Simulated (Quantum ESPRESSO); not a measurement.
**MnPt: energy against a fixed spin moment**

How stiff is the total moment of MnPt, and does E(M) have further minima?

Calculated with Quantum ESPRESSO 7.5; PBE; plane waves with GBRV 1.5 PBE potentials, no spin-orbit coupling.

Report form: the programs' logs are mostly left out.

## Step 1: The starting structure

The structure is tetragonal, space group P4/mmm (No. 123). The conventional cell has a = 2.828 Å, b = 2.828 Å, c = 3.670 Å, α = 90.00°, β = 90.00°, γ = 90.00°. Mn has 8 Pt at 2.71 Å and 4 Mn at 2.83 Å nearest. Pt has 8 Mn at 2.71 Å and 4 Pt at 2.83 Å nearest. Farther neighbours are not listed.

The lattice constants were typed from memory of published values and not checked against a source.

## Step 2: The free run

pw.in reads:

```
&CONTROL
  calculation = 'scf'
  prefix = 'pwscf'
  outdir = './tmp'
  pseudo_dir = './pseudo'
  disk_io = 'nowf'
/
&SYSTEM
  ibrav = 0
  celldm(1) = 8
  nat = 4
  ntyp = 2
  ecutwfc = 40
  ecutrho = 280
  nbnd = 44
  occupations = 'smearing'
  smearing = 'fd'
  degauss = 0.00367493
  nspin = 2
  starting_magnetization(1) = 0.2333
  starting_magnetization(2) = 0
/
&ELECTRONS
  conv_thr = 8d-09
  electron_maxstep = 150
  mixing_beta = 0.3
/
ATOMIC_SPECIES
Mn     54.9380 mn_pbe_v1.5.uspp.F.UPF
Pt    195.0840 pt_pbe_v1.4.uspp.F.UPF
CELL_PARAMETERS alat
   0.9448630623129    0.0000000000000    0.0000000000000
   0.0000000000000    0.9448630623129    0.0000000000000
   0.0000000000000    0.0000000000000    0.8669118596721
ATOMIC_POSITIONS crystal
Mn      0.0000000000    0.0000000000    0.0000000000
Mn      0.5000000000    0.5000000000    0.0000000000
Pt      0.5000000000    0.0000000000    0.5000000000
Pt      0.0000000000    0.5000000000    0.5000000000
K_POINTS automatic
8 8 8 0 0 0
```

On the command line:

```console
$ OMP_NUM_THREADS=1 mpirun -n 4 pw.x -nk 4 -in pw.in > pw.out
```

The job ended after 43 s (4 MPI ranks of Arm Neoverse V2, shared host; peak memory 0.52 GiB; 2.9 min of CPU time).

Spin moment in the atom's sphere by atom:

```
atom  spin moment in the atom's sphere (μB)
 Mn1                                   3.75
 Mn2                                   3.75
 Pt3                                   0.37
 Pt4                                   0.37
```

Read from the output:

```
smearing term TS       : 0.01778 eV
magnetization          : 8.388 μB
absolute magnetization : 8.598 μB
final state            : ferromagnetic
```

## Step 3: Moment fixed at 0 μB

The two spin channels are filled to separate Fermi energies, so that the total moment meets the target. Half of the up one less the down one is the slope dE/dM.

Changes to pw.in since step 2:

```diff
@@ -14,3 +14,3 @@
   ecutrho = 280
-  nbnd = 44
+  nbnd = 46
   occupations = 'smearing'
@@ -19,4 +19,5 @@
   nspin = 2
-  starting_magnetization(1) = 0.2333
+  starting_magnetization(1) = 0.0117
   starting_magnetization(2) = 0
+  tot_magnetization = 0
 /
```

It took 80 s on 4 MPI ranks; peak memory 0.53 GiB; 5.3 min of CPU time.

Numbers from this step:

```
magnetization                                 : 0 μB
absolute magnetization                        : 0 μB
half the difference of the two Fermi energies : -0.1 meV
largest moment                                : 0 μB
```

## Step 4: Moment fixed at 1.258 μB

Changes to pw.in since step 3:

```diff
@@ -14,3 +14,3 @@
   ecutrho = 280
-  nbnd = 46
+  nbnd = 47
   occupations = 'smearing'
@@ -19,5 +19,5 @@
   nspin = 2
-  starting_magnetization(1) = 0.0117
+  starting_magnetization(1) = 0.0419
   starting_magnetization(2) = 0
-  tot_magnetization = 0
+  tot_magnetization = 1.258
 /
```

It took 75 s on 4 MPI ranks; peak memory 0.53 GiB; 5 min of CPU time.

Spin moment in the atom's sphere by atom:

| atom | spin moment in the atom's sphere (μB) |
| --- | --- |
| Mn1 | 0.802 |
| Mn2 | 0.803 |
| Pt3 | -0.163 |
| Pt4 | -0.163 |

Read from the output:

```
magnetization                                 : 1.258 μB
absolute magnetization                        : 2.087 μB
half the difference of the two Fermi energies : -216.6 meV
```

## Step 5: Moment fixed at 2.516 μB

Changes to pw.in since step 4:

```diff
@@ -14,3 +14,3 @@
   ecutrho = 280
-  nbnd = 47
+  nbnd = 48
   occupations = 'smearing'
@@ -19,5 +19,5 @@
   nspin = 2
-  starting_magnetization(1) = 0.0419
+  starting_magnetization(1) = 0.0839
   starting_magnetization(2) = 0
-  tot_magnetization = 1.258
+  tot_magnetization = 2.516
 /
```

Wall time 60 s (4 MPI ranks); peak memory 0.55 GiB; 4 min of CPU time.

This step gave:

```
magnetization                                 : 2.516 μB
absolute magnetization                        : 3.245 μB
half the difference of the two Fermi energies : -255.7 meV
largest moment                                : 1.404 μB
```

## Step 6: E(M)

The runs not shown differ in the target, the start and the number of states alone. The point at 8.39 μB is the free run, entered with slope zero.

Table of energy over the lowest by total spin moment:

```csv
total spin moment (μB a cell),energy over the lowest (meV a cell)
0.00,1938
1.26,1758
2.52,1450
3.77,1140
5.03,823
6.29,447
7.55,103
8.39,0
8.81,39.9
10.07,723
11.32,2319
```

dE/dM against total spin moment:

```csv
total spin moment (μB a cell),dE/dM (meV/μB)
0.00,-0.0835
1.26,-217
2.52,-256
3.77,-243
5.03,-267
6.29,-304
7.55,-216
8.39,0
8.81,191
10.07,922
11.32,1667
```

The largest site moment by total spin moment:

```
total spin moment (μB a cell)  largest site moment (μB)
                         0.00                    1.7e-4
                         1.26                     0.803
                         2.52                      1.40
                         3.77                      1.93
                         5.03                      2.49
                         6.29                      3.04
                         7.55                      3.49
                         8.39                      3.75
                         8.81                      3.86
                        10.07                      4.13
                        11.32                      4.31
```

## Step 7: Results

```json
{
  "moment of the free run": "8.39 μB a cell",
  "energy at zero total moment": "1938 meV a cell over the lowest",
  "ΔE/ΔM² from the lowest point to 8.81 and to 7.55 μB": "227 and 146 meV/μB²"
}
```

In words: At zero total moment the site moments vanish, so the 1938 meV a cell is the energy of forming them. The points show one minimum alone. All runs start parallel; opposed orders may lie lower.

[Logs and program files are shortened in this print: banners, set-up blocks, solver, clock and traceback lines can be left out without a mark of their own.]

[Logs are printed without paths, hosts, clocks, repeated set-up lines and the standing remarks that a program may print on its own settings, such as how far it seeks lower states.]

[Hosts, paths, dates, database ids (printed as entryN), source tags and the programs' standing remarks are cut or masked in the printed files.]

[Where a cell is said to come from a database of computed structures, the database is the Materials Project.]
